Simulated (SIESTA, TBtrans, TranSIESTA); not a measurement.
**Transport through 9 atomic layers of GaP(001), P-terminated, between Al(100) leads (relaxed at zero bias, lead layers held)**

Wanted: T(E) and the current-voltage curve of 9 atomic layers of GaP(001), P-terminated, between Al(100) leads (relaxed at zero bias, lead layers held). The current runs along the third cell vector; the first and last atoms are layers of the leads.

Main program and level: SIESTA 5.4.2, TranSIESTA 5.4.2 and TBtrans 5.4.2; LDA, numerical atomic orbitals (DZP), PseudoDojo norm-conserving files converted to PSML; Green functions with half-infinite leads, in the first sound run; inputs show where later runs differ.

### 1. Set-up

The cell holds 35 atoms: 26 Al, 5 P and 4 Ga. Cell: a = 4.040 Å, b = 4.040 Å, c = 37.334 Å, α = 90.0°, β = 90.0°, γ = 90.0°. Regions: left electrode layer, 8 atoms (8 Al); scattering region, 19 atoms (10 Al, 5 P and 4 Ga); right electrode layer, 8 atoms (8 Al). The structure's axis is c.

### 2. Relaxing the channel

Contact distances set the coupling to the leads, so they are relaxed before any transport step; the lead layers are held so that they stay copies of the electrode cell.

The input, RELAX.fdf:

```
SystemLabel RELAX
NumberOfAtoms 35
NumberOfSpecies 3
%block ChemicalSpeciesLabel
  1 13 Al
  2 15 P
  3 31 Ga
%endblock ChemicalSpeciesLabel
LatticeConstant 1.0 Ang
%block LatticeVectors
  4.040000 0.000000 0.000000
  0.000000 4.040000 0.000000
  0.000000 0.000000 37.334495
%endblock LatticeVectors
AtomicCoordinatesFormat Ang
%block AtomicCoordinatesAndAtomicSpecies
  0.000000 0.000000 1.010000 1
  2.020000 2.020000 1.010000 1
  2.020000 0.000000 3.030000 1
  0.000000 2.020000 3.030000 1
  0.000000 0.000000 5.050000 1
  2.020000 2.020000 5.050000 1
  2.020000 0.000000 7.070000 1
  0.000000 2.020000 7.070000 1
  0.000000 0.000000 9.090000 1
  2.020000 2.020000 9.090000 1
  2.020000 0.000000 11.110000 1
  0.000000 2.020000 11.110000 1
  0.000000 0.000000 12.330328 2
  2.020000 0.000000 13.662058 3
  2.020000 2.020000 14.993788 2
  0.000000 2.020000 16.325517 3
  0.000000 0.000000 17.657247 2
  2.020000 0.000000 18.988977 3
  2.020000 2.020000 20.320707 2
  0.000000 2.020000 21.652437 3
  0.000000 0.000000 22.984167 2
  2.020000 0.000000 24.204495 1
  0.000000 2.020000 24.204495 1
  0.000000 0.000000 26.224495 1
  2.020000 2.020000 26.224495 1
  2.020000 0.000000 28.244495 1
  0.000000 2.020000 28.244495 1
  0.000000 0.000000 30.264495 1
  2.020000 2.020000 30.264495 1
  2.020000 0.000000 32.284495 1
  0.000000 2.020000 32.284495 1
  0.000000 0.000000 34.304495 1
  2.020000 2.020000 34.304495 1
  2.020000 0.000000 36.324495 1
  0.000000 2.020000 36.324495 1
%endblock AtomicCoordinatesAndAtomicSpecies
XC.Functional LDA
XC.Authors PW92
PAO.BasisSize DZP
PAO.EnergyShift 0.01 Ry
PAO.SplitNorm 0.15
Mesh.Cutoff 250 Ry
ElectronicTemperature 800 K
Spin non-polarized
MaxSCFIterations 100
SCF.MustConverge false
SCF.DM.Tolerance 0.0002
SCF.H.Tolerance 0.002 eV
SCF.Mixer.Method Pulay
SCF.Mixer.Weight 0.05
SCF.Mixer.History 10
WriteMullikenPop 1
%block kgrid.MonkhorstPack
  6 0 0 0.0
  0 6 0 0.0
  0 0 2 0.0
%endblock kgrid.MonkhorstPack
Diag.ParallelOverK true
MD.TypeOfRun Broyden
MD.Steps 40
MD.MaxForceTol 0.05 eV/Ang
MD.MaxDispl 0.15 Ang
Geometry.Must.Converge false
WriteForces true
WriteMDXmol true
%block Geometry.Constraints
  atom [1 -- 8]
  atom [28 -- 35]
%endblock Geometry.Constraints
```

Command:

```
$ OMP_NUM_THREADS=1 mpirun -n 4 siesta RELAX.fdf > relax.out
```

The program printed:

```text
[set-up: chosen lines alone; mixer, timer, moment and ruler lines and repeats of a warning are left out throughout]
                           *  WELCOME TO SIESTA  *
reinit: Reading from file RELAX.fdf
reinit: System Label: RELAX
Semicore shell(s) with 10 electrons included in the valence for Ga
%block PAO.Basis                 # Define Basis set
# WARNING: This information might be incomplete!
Al                    2                    # Species label, number of l-shells
 n=3   0   2                         # n, l, Nzeta
   6.130      4.449
   1.000      1.000
 n=3   1   2 P   1                   # n, l, Nzeta, Polarization, NzetaPol
   7.953      5.877
   1.000      1.000
P                     2                    # Species label, number of l-shells
 n=3   0   2                         # n, l, Nzeta
   4.868      3.424
   1.000      1.000
 n=3   1   2 P   1                   # n, l, Nzeta, Polarization, NzetaPol
   6.069      4.330
   1.000      1.000
Ga                    4                    # Species label, number of l-shells
 n=4   0   2                         # n, l, Nzeta
   5.738      4.118
   1.000      1.000
 n=4   1   2                         # n, l, Nzeta
   7.858      5.784
   1.000      1.000
 n=3   2   1                         # n, l, Nzeta
   3.094
   1.000
 n=4   2   1                         # n, l, Nzeta
   7.858
   1.000
%endblock PAO.Basis
siesta: System type = bulk
initatomlists: Number of atoms, orbitals, and projectors:     35   475   630
redata: Spin configuration                          = none
redata: Mesh Cutoff                                 =   250.0000 Ry
redata: Max. number of SCF Iter                     =      100
Total number of electrons:   155.000000
siesta: k-grid: Number of k-points = 46
  [ 1 -- 8 ]
  [ 28 -- 35 ]
                        Begin Broyden opt. move =      0
Attempting to read DM from file... Failed...
InitMesh: MESH = 40 x 40 x 360 = 576000
InitMesh: Mesh cutoff (required, used) =   250.000   256.972 Ry
[...]
iscf     Eharris(eV)        E_KS(eV)     FreeEng(eV)     dDmax    Ef(eV) dHmax(eV)
   scf:    1   -10734.215839   -10888.443547   -10888.599355  1.641986 -4.658003 39.791019
   scf:    2    -8862.932344   -10321.409730   -10321.651380  0.231329 -4.370629165.465342
   scf:    3   -10854.221315   -10920.168629   -10920.353657  0.203028 -4.561228 12.034265
   scf:    4   -10923.514905   -10922.431119   -10922.616709  0.011520 -4.545512  6.301581
   scf:    5   -10923.086522   -10923.005144   -10923.191953  0.026328 -4.519707  2.100675
   scf:    6   -10923.094776   -10923.103586   -10923.290677  0.006665 -4.531098  3.548507
   scf:    7   -10923.168756   -10923.146348   -10923.333596  0.004175 -4.531906  3.414927
   scf:    8   -10923.377129   -10923.394621   -10923.583798  0.045546 -4.530150  1.898573
   scf:    9   -10922.880856   -10923.365328   -10923.554392  0.022502 -4.561384  2.997335
   scf:   10   -10920.601316   -10922.761958   -10922.951814  0.016935 -4.535441  5.638512
   scf:   11   -10923.167006   -10923.498669   -10923.688598  0.023242 -4.563709  1.101346
   scf:   12   -10923.520368   -10923.527899   -10923.718068  0.002946 -4.560477  0.252952
[... 169 or more further cycles, with the geometry moves between them ...]
   scf:    2   176651.820083    51415.958532    51415.827141  2.589119 -7.846415**********
   scf:    3   -11449.014164   -10924.650523   -10924.808147  2.587733 -4.507699  3.607299
   scf:    4   -10924.657502   -10924.893705   -10925.051716  0.003462 -4.505321  2.386821
   scf:    5   -10925.000911   -10925.020486   -10925.177400  0.004299 -4.511175  0.782600
   scf:    6   -10925.045297   -10925.037480   -10925.194250  0.000591 -4.511995  0.237574
   scf:    7   -10925.039128   -10925.039423   -10925.196123  0.000523 -4.512483  0.058449
   scf:    8   -10925.039621   -10925.039616   -10925.196337  0.000248 -4.512568  0.021475
   scf:    9   -10925.039680   -10925.039662   -10925.196371  0.000116 -4.512752  0.007975
   scf:   10   -10925.039655   -10925.039662   -10925.196374  0.000055 -4.512814  0.010811
mix: Pulay -- inversion failed, > SVD [rank/size] 3 / 9
   scf:   11   -10925.039665   -10925.039665   -10925.196377  0.000009 -4.512831  0.002083
   scf:   12   -10925.039664   -10925.039665   -10925.196378  0.000036 -4.512936  0.002385
   scf:   13   -10925.039665   -10925.039665   -10925.196379  0.000013 -4.512983  0.001196
SCF Convergence by DM+H criterion
max |DM_out - DM_in|         :     0.0000125182
max |H_out - H_in|      (eV) :     0.0011960205
SCF cycle converged after 13 iterations
[...]
siesta: E_KS(eV) =           -10925.0397
[...]
Max    0.028514    constrained
[...]
outcoor: Relaxed atomic coordinates (Ang):
[...]
siesta: Final energy (eV):
siesta:  Band Struct. =   -1897.397784
siesta:       Kinetic =    7764.210070
siesta:       Hartree =   19699.063308
siesta:         Edftu =       0.000000
siesta:       Eso     =       0.000000
siesta:    Ext. field =       0.000000
siesta:         Exch. =   -2977.758839
siesta:         Corr. =    -329.728416
siesta:     Bulk bias =       0.000000
siesta:   Exch.-corr. =   -3307.487256
siesta:  Ion-electron =  -46521.203890
siesta:       Ion-ion =   11440.378103
siesta:       Ekinion =       0.000000
siesta: D3 dispersion =       0.000000
siesta:         Total =  -10925.039665
siesta:         Fermi =      -4.512983
[...]
WARNING: BASIS_ENTHALPY and BASIS_HARRIS_ENTHALPY files are deprecated. They will be removed in future releases.
[...]
Job completed
Job completed
```

The job ended after 29 min (4 MPI ranks of Arm Neoverse V1, shared host; peak memory 1.8 GiB).

The steps of the relaxation:

| step | energy less that of the first step (eV) |
| --- | --- |
| 1 | 0.0000 |
| 2 | -0.4040 |
| 3 | -1.2707 |
| 4 | -1.2905 |
| 5 | -1.4577 |
| 6 | -1.4933 |
| 7 | -1.5003 |
| 8 | -1.5059 |
| 9 | -1.5075 |

The atoms that moved most (Å):

| atom | dx | dy | dz | length |
| --- | --- | --- | --- | --- |
| Al23 | 0.000 | 0.000 | 0.306 | 0.306 |
| Al11 | 0.000 | 0.000 | -0.292 | 0.292 |
| Ga14 | 0.000 | 0.000 | 0.245 | 0.245 |
| Ga20 | 0.000 | 0.000 | -0.241 | 0.241 |
| P13 | 0.000 | 0.000 | 0.208 | 0.208 |
| P21 | 0.000 | 0.000 | -0.201 | 0.201 |
| Al24 | 0.000 | 0.000 | 0.180 | 0.180 |
| P15 | 0.000 | 0.000 | 0.154 | 0.154 |

Final coordinates:

```xyz
35
Lattice="4.0400 0.0000 0.0000 0.0000 4.0400 0.0000 0.0000 0.0000 37.3345" Properties=species:S:1:pos:R:3 pbc="T T T"
Al    0.0000    0.0000    1.0100
Al    2.0200    2.0200    1.0100
Al    2.0200    0.0000    3.0300
Al    0.0000    2.0200    3.0300
Al    0.0000    0.0000    5.0500
Al    2.0200    2.0200    5.0500
Al    2.0200    0.0000    7.0700
Al    0.0000    2.0200    7.0700
Al    0.0000    0.0000    8.9404
Al    2.0200    2.0200    9.0838
Al    2.0200    0.0000   10.8176
Al    0.0000    2.0200   11.0390
P     0.0000    0.0000   12.5384
Ga    2.0200    0.0000   13.9066
P     2.0200    2.0200   15.1476
Ga    0.0000    2.0200   16.4079
P     0.0000    0.0000   17.6575
Ga    2.0200    0.0000   18.9072
P     2.0200    2.0200   20.1684
Ga    0.0000    2.0200   21.4110
P     0.0000    0.0000   22.7831
Al    2.0200    0.0000   24.2844
Al    0.0000    2.0200   24.5101
Al    0.0000    0.0000   26.4040
Al    2.0200    2.0200   26.2502
Al    2.0200    0.0000   28.3128
Al    0.0000    2.0200   28.3012
Al    0.0000    0.0000   30.2645
Al    2.0200    2.0200   30.2645
Al    2.0200    0.0000   32.2845
Al    0.0000    2.0200   32.2845
Al    0.0000    0.0000   34.3045
Al    2.0200    2.0200   34.3045
Al    2.0200    0.0000   36.3245
Al    0.0000    2.0200   36.3245
```

Numbers from this step:

| Quantity | Value |
| --- | --- |
| free energy | -10925.1964 eV |
| Fermi energy | -4.513 eV |
| orbitals | 475 |
| largest force component on a free atom | 0.02851 eV/Å |
| geometry steps | 10 |

The path lists 9 of the run's 10 geometries; the energy of the last one is missing from the table. From the first geometry to the last the energy changes by -1.51 eV.

### 3. The electrode

This step: LDA, numerical atomic orbitals (DZP), PseudoDojo norm-conserving files converted to PSML; periodic bulk run (SIESTA 5.4.2).

System of this step: principal layer of the lead. The cell holds 8 atoms: 8 Al. Cell: a = 4.040 Å, b = 4.040 Å, c = 8.080 Å, α = 90.0°, β = 90.0°, γ = 90.0°. The structure's axis is c.

First the electrode alone: a periodic run of one principal layer, saved for the self-energies. Its Fermi level is the reference for all that follows.

The input, ELEC.fdf:

```
SystemLabel ELEC
NumberOfAtoms 8
NumberOfSpecies 3
%block ChemicalSpeciesLabel
  1 13 Al
  2 15 P
  3 31 Ga
%endblock ChemicalSpeciesLabel
LatticeConstant 1.0 Ang
%block LatticeVectors
  4.040000 0.000000 0.000000
  0.000000 4.040000 0.000000
  0.000000 0.000000 8.080000
%endblock LatticeVectors
AtomicCoordinatesFormat Ang
%block AtomicCoordinatesAndAtomicSpecies
  0.000000 0.000000 1.010000 1
  2.020000 2.020000 1.010000 1
  2.020000 0.000000 3.030000 1
  0.000000 2.020000 3.030000 1
  0.000000 0.000000 5.050000 1
  2.020000 2.020000 5.050000 1
  2.020000 0.000000 7.070000 1
  0.000000 2.020000 7.070000 1
%endblock AtomicCoordinatesAndAtomicSpecies
XC.Functional LDA
XC.Authors PW92
PAO.BasisSize DZP
PAO.EnergyShift 0.01 Ry
PAO.SplitNorm 0.15
Mesh.Cutoff 250 Ry
ElectronicTemperature 300 K
Spin non-polarized
MaxSCFIterations 200
SCF.MustConverge true
SCF.DM.Tolerance 0.0001
SCF.H.Tolerance 0.001 eV
SCF.Mixer.Method Pulay
SCF.Mixer.Weight 0.05
SCF.Mixer.History 10
WriteMullikenPop 1
%block kgrid.MonkhorstPack
  6 0 0 0.0
  0 6 0 0.0
  0 0 12 0.0
%endblock kgrid.MonkhorstPack
Diag.ParallelOverK true
TS.HS.Save true
TS.DE.Save true
```

Command:

```
$ OMP_NUM_THREADS=1 mpirun -n 4 siesta ELEC.fdf > main.lead.out
```

The program printed:

```text
[set-up: chosen lines alone; mixer, timer, moment and ruler lines and repeats of a warning are left out throughout]
                           *  WELCOME TO SIESTA  *
reinit: Reading from file ELEC.fdf
reinit: System Label: ELEC
Semicore shell(s) with 10 electrons included in the valence for Ga
%block PAO.Basis                 # Define Basis set
# WARNING: This information might be incomplete!
Al                    2                    # Species label, number of l-shells
 n=3   0   2                         # n, l, Nzeta
   6.130      4.449
   1.000      1.000
 n=3   1   2 P   1                   # n, l, Nzeta, Polarization, NzetaPol
   7.953      5.877
   1.000      1.000
P                     2                    # Species label, number of l-shells
 n=3   0   2                         # n, l, Nzeta
   4.868      3.424
   1.000      1.000
 n=3   1   2 P   1                   # n, l, Nzeta, Polarization, NzetaPol
   6.069      4.330
   1.000      1.000
Ga                    4                    # Species label, number of l-shells
 n=4   0   2                         # n, l, Nzeta
   5.738      4.118
   1.000      1.000
 n=4   1   2                         # n, l, Nzeta
   7.858      5.784
   1.000      1.000
 n=3   2   1                         # n, l, Nzeta
   3.094
   1.000
 n=4   2   1                         # n, l, Nzeta
   7.858
   1.000
%endblock PAO.Basis
siesta: System type = bulk
initatomlists: Number of atoms, orbitals, and projectors:      8   104   144
redata: Spin configuration                          = none
redata: Mesh Cutoff                                 =   250.0000 Ry
redata: Max. number of SCF Iter                     =      200
Total number of electrons:    24.000000
siesta: k-grid: Number of k-points = 240
Attempting to read DM from file... Failed...
InitMesh: MESH = 40 x 40 x 80 = 128000
InitMesh: Mesh cutoff (required, used) =   250.000   270.931 Ry
[...]
iscf     Eharris(eV)        E_KS(eV)     FreeEng(eV)     dDmax    Ef(eV) dHmax(eV)
   scf:    1     -490.710593     -513.765659     -513.771937  1.650239 -4.821837  0.098477
   scf:    2     -513.768363     -513.767012     -513.773270  0.002228 -4.824258  0.093266
   scf:    3     -513.790249     -513.778955     -513.784913  0.037251 -4.868681  0.000880
   scf:    4     -513.778960     -513.778958     -513.784914  0.000148 -4.868571  0.000465
   scf:    5     -513.778966     -513.778962     -513.784914  0.000130 -4.868831  0.000016
mix: Pulay -- inversion failed, > SVD [rank/size] 2 / 4
   scf:    6     -513.778962     -513.778962     -513.784914  0.000005 -4.868842  0.000004
SCF Convergence by DM+H criterion
max |DM_out - DM_in|         :     0.0000052198
max |H_out - H_in|      (eV) :     0.0000040855
SCF cycle converged after 6 iterations
[...]
siesta: E_KS(eV) =             -513.7790
[...]
Max    0.000000    constrained
[...]
siesta: Final energy (eV):
siesta:  Band Struct. =    -222.857750
siesta:       Kinetic =     185.620389
siesta:       Hartree =       0.724258
siesta:         Edftu =       0.000000
siesta:       Eso     =       0.000000
siesta:    Ext. field =       0.000000
siesta:         Exch. =    -204.082723
siesta:         Corr. =     -37.956138
siesta:     Bulk bias =       0.000000
siesta:   Exch.-corr. =    -242.038860
siesta:  Ion-electron =    -172.629284
siesta:       Ion-ion =    -285.455465
siesta:       Ekinion =       0.000000
siesta: D3 dispersion =       0.000000
siesta:         Total =    -513.778962
siesta:         Fermi =      -4.868842
[...]
WARNING: BASIS_ENTHALPY and BASIS_HARRIS_ENTHALPY files are deprecated. They will be removed in future releases.
[...]
Mulliken Atomic Populations:
Atom #   charge [q] valence [e]  Species
     1    -0.000000    3.000000  Al
     2     0.000000    3.000000  Al
     3    -0.000000    3.000000  Al
     4     0.000000    3.000000  Al
     5    -0.000000    3.000000  Al
     6     0.000000    3.000000  Al
     7    -0.000000    3.000000  Al
     8     0.000000    3.000000  Al
--------------------
 Total    -0.000000
[...]
Job completed
Job completed
```

Elapsed: 20 s, on 4 MPI ranks; peak memory 0.91 GiB.

Numbers from this step:

| Property | Result |
| --- | --- |
| free energy | -513.7849 eV |
| Fermi energy | -4.869 eV |
| orbitals | 104 |
| largest coupling past the next principal layer | 0 eV |

SIESTA lists orbital radii in bohr. The longest on the lead's atoms, 7.95 bohr, is 4.21 Å, so two such orbitals overlap up to 8.42 Å; the nearest atoms of layers two apart are 10.30 Å apart. The projectors of the pseudopotentials let the Hamiltonian reach a little farther than the overlap.

A principal layer may touch only the next one. The stored Hamiltonian has no element past the next layer.

(Part 1 of 3 ends here.)

[Logs are printed without paths, hosts, clocks, repeated set-up lines and the standing remarks that a program may print on its own settings, such as how far it seeks lower states.]

[Hosts, paths, dates, database ids (printed as entryN), source tags and the programs' standing remarks are cut or masked in the printed files.]

[The hand estimate by Mott's formula is printed only where it lies within 25 % of the full integral.]
